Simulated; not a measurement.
# SrZrO3 (model cell, started as cubic perovskite with Zr in the octahedra), mode at q = (-0.5, -0.5, -0.5) of 182.7i cm⁻¹, pattern of space group no. 140: energy from the parent against largest atomic shift, fitted and tested on a withheld row

System: SrZrO3 (model cell, started as cubic perovskite with Zr in the octahedra), mode at q = (-0.5, -0.5, -0.5) of 182.7i cm⁻¹, pattern of space group no. 140, 2 Sr, 2 Zr and 6 O in the cell. Cell as run: a = 5.840, b = 5.840, c = 5.840 Å, angles 90.0, 60.0, 60.0°, 10 atoms. From the study “SrZrO3 (model cell, started as cubic perovskite with Zr in the octahedra): a soft mode frozen in”.

Method: DFT PBEsol, scalar-relativistic, plane waves, PAW; PAW set soft_1. Settings shared by all rows: cutoff 420 eV. Each path keeps the symmetry of its pattern, so a lower phase may lie along a pattern not tried. The starting cell was built on a prototype and not taken from a measurement, so the phase need not exist.

Computed values, one withheld:

```
largest atomic shift (Å)  energy from the parent (meV/atom)
                       0                               0.00
                    0.04                              -0.63
                    0.08                              -2.47
                    0.14                              -7.27
                    0.22                             -16.44
                    0.32                             -29.10
                    0.45                                  ?
                     0.6                             -20.56
```

Q: Fit the rows given and predict the energy from the parent at largest atomic shift = 0.45 Å.

**Law.** Measured from the parent, where it is zero, the energy is expanded in even powers of the amplitude, as for a mode whose two signs are alike. In symbols, E = c2 u² + c4 u⁴ + c6 u⁶, with energy from the parent in meV/atom.

**Fit.** Least squares on 6 rows gives c2 = -392.025, c4 = 1102.19 and c6 = -477.429.

```
largest atomic shift (Å)  computed      fit  computed − fit
                    0.04     -0.63   -0.624          -0.006
                    0.08     -2.47   -2.464          -0.006
                    0.14     -7.27   -7.264          -0.006
                    0.22    -16.44  -16.446           0.006
                    0.32    -29.10  -29.099          -0.001
                     0.6    -20.56  -20.560           0.000
```

The quadratic term is negative, so the parent is unstable along this mode; the fit's minimum lies at u = 0.453 Å, 38.2 meV/atom down.

**Prediction.** At largest atomic shift = 0.45 Å the law predicts -38.153 meV/atom. The computed value is -38.40 meV/atom, 0.247 below the prediction (0.6 % of it). The row lies between fitted rows, so this is an interpolation. The miss is 50 times the rms residual of the fit, 0.005.

Wall times in the study that this comes from, which may hold more runs than are used here (PBEsol, SrZrO3, cutoff 420 eV), all on 4 threads of Arm Neoverse V1, shared host:

| run | atoms | k-mesh | q-mesh | runs | wall time |
| --- | --- | --- | --- | --- | --- |
| SCF | 5 | 4×4×4 | – | 1 | 1.2 s |
| cell relaxation | 5 | 6×6×6 | – | 1 | 1.9 s |
| cell relaxation | 5 | 8×8×8 | – | 1 | 4 s |
| DFPT phonons | 5 | 8×8×8 | – | 1 | 57 s |
| DFPT phonons | 5 | 8×8×8 | 4×4×4 | 1 | 12 min |
| SCF | 10 | 6×6×6 | – | 8 | 2.2 to 5.3 s each |

[Logs are printed without paths, hosts, clocks, repeated set-up lines and the standing remarks that a program may print on its own settings, such as how far it seeks lower states.]

[Hosts, paths, dates, database ids (printed as entryN), source tags and the programs' standing remarks are cut or masked in the printed files.]
